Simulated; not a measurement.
Entries from a set of simulations; values are calculated unless marked as measured.

**LiNb3: relaxing a made-up structure**

The structure is tetragonal, space group P4/mmm (No. 123). The conventional cell has a = 4.496 Å, b = 4.496 Å, c = 3.373 Å, α = 90.00°, β = 90.00°, γ = 90.00°. Nearest to Nb lie 8 Nb at 2.81 Å. Nearest to Nb lie 4 Li at 2.81 Å and 4 Nb at 2.81 Å. Nearest to Li lie 8 Nb at 2.81 Å. Farther neighbours are not listed.

```xyz
4
Lattice="4.4961 0.0000 0.0000 0.0000 4.4961 0.0000 0.0000 0.0000 3.3730" Properties=species:S:1:pos:R:3 pbc="T T T"
Nb    2.2481    2.2481    0.0000
Nb    2.2481    0.0000    1.6865
Nb    0.0000    2.2481    1.6865
Li    0.0000    0.0000    0.0000
```

| Quantity | Value |
| --- | --- |
| method | DFT, PBE, plane-wave PAW, files of the set soft_1, scalar-relativistic, no spin, cell and ions relaxed at zero pressure; PAW set soft_1 (and 1 further level or step) |
| program | unnamed code |
| settings of one run | cutoff 420 eV, 6×6×7 k-mesh, Fermi-Dirac occupations, smearing width 0.05 eV, PAW set soft 1 |
| cost | 2 runs, 10 s in all on 4 threads of Arm Neoverse V2, shared host (the runs of this entry) |
| notes | Bands cross the Fermi level, so it is a metal or semimetal at this level. The runs have no spin, and magnetism wasn’t tested. |
| space group, relaxed | P4/mmm |
| conventional cell | a = 4.496, b = 4.496, c = 3.373 Å; α = 90.0°, β = 90.0°, γ = 90.0° |
| volume per atom | 17.05 Å³ (guess 18.66) |

LiNb3 relaxes to P4/mmm with a = 4.496, b = 4.496 and c = 3.373 Å. The guessed volume was 9 % too large.

## LiNb3: relaxing a made-up structure

The structure is cubic, space group Pm-3m (No. 221). Conventional cell: a = 4.088 Å, b = 4.088 Å, c = 4.088 Å, α = 90.00°, β = 90.00°, γ = 90.00°. Nearest to Nb lie 4 Li at 2.89 Å and 8 Nb at 2.89 Å. Li has 12 Nb at 2.89 Å nearest. Farther neighbours are not listed.

| Property | Result |
| --- | --- |
| method | DFT, PBE, plane-wave PAW, files of the set soft_1, scalar-relativistic, no spin, cell and ions relaxed at zero pressure; PAW set soft_1 (and 1 further level or step) |
| program | unnamed code |
| settings of one run | cutoff 420 eV, 6×6×6 k-mesh, Fermi-Dirac occupations, smearing width 0.05 eV, PAW set soft 1 |
| cost | 2 runs, 4.3 s in all on 4 threads of Arm Neoverse V2, shared host (the runs of this entry) |
| notes | Bands cross the Fermi level, so it is a metal or semimetal at this level. The runs have no spin, and magnetism wasn’t tested. |
| space group, relaxed | Pm-3m |
| conventional cell | a = 4.088, b = 4.088, c = 4.088 Å; α = 90.0°, β = 90.0°, γ = 90.0° |
| volume per atom | 17.08 Å³ (guess 18.76) |

LiNb3 relaxes to Pm-3m with a = 4.088, b = 4.088 and c = 4.088 Å. The guessed volume was 10 % too large.

[Logs are printed without paths, hosts, clocks, repeated set-up lines and the standing remarks that a program may print on its own settings, such as how far it seeks lower states.]

[Hosts, paths, dates, database ids (printed as entryN), source tags and the programs' standing remarks are cut or masked in the printed files.]
